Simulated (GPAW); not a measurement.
Entries from a set of simulations; values are calculated unless marked as measured. Some values are withheld and marked by numbers in brackets.

## 2H-CrTe2 monolayer in an electric field

The cell holds 3 atoms: 2 Te and 1 Cr. Its edges and angles: a = 3.471 Å, b = 3.471 Å, c = 19.410 Å, α = 90.0°, β = 90.0°, γ = 120.0°. Vacuum lies along c.

```xyz
3
Lattice="3.4714 0.0000 0.0000 -1.7357 3.0063 0.0000 0.0000 0.0000 19.4105" Properties=species:S:1:pos:R:3
Te    0.0000    2.0042    8.0000
Cr    0.0000    0.0000    9.7053
Te    0.0000    2.0042   11.4105
```

```
method                                                                              : GPAW, PAW setups; slab in vacuum (and 2 further levels or steps)
program                                                                             : GPAW 26.7.0
settings of one run                                                                 : mode pw, cutoff 400 eV, PBE, k mesh (9, 9), fermi-dirac smearing, smearing width 0.05 eV, nbands 160, dipole on, probe 5.8 Å, vac 8 Å
cost                                                                                : 10 runs, 8.7 min in all on 1 thread of AMD EPYC 7B13 (Zen 3), shared host (the runs of this entry)
notes                                                                               : This run has no spin polarisation, although Cr can carry a moment. The runs had no spin polarisation, so a magnetic state, which thin layers of d-metal atoms can have, wasn’t tested. The layer’s cell and atoms come from the relaxation; spin-orbit coupling and temperature are left out.
work function, upper and lower face (Fermi level placed in the gap by the smearing) : 4.570 and 4.580 eV
ionisation energy from the upper face (highest filled level on the mesh)            : 4.83 eV
electron affinity from the upper face (lowest empty Kohn-Sham level on the mesh)    : 4.31 eV
dipole along the normal                                                             : 5.1e-5 e Å, near the numerical noise
induced dipole per field                                                            : [1]
out-of-plane polarisability per area, α/(ε0 A)                                      : 6.18 Å
```

Fill in the bracketed values.

[1] induced dipole per field (2H-CrTe2 monolayer): 0.357 e Å per V/Å. The field induces 0.357 e Å per V/Å, a polarisable thickness α/(ε0 A) of 6.18 Å beside 3.41 Å between the outermost nuclei. A perfect conductor would give the distance between its two image planes; a dielectric of thickness t gives t(1 - 1/ε).

[Logs are printed without paths, hosts, clocks, repeated set-up lines and the standing remarks that a program may print on its own settings, such as how far it seeks lower states.]

[Hosts, paths, dates, database ids (printed as entryN), source tags and the programs' standing remarks are cut or masked in the printed files.]
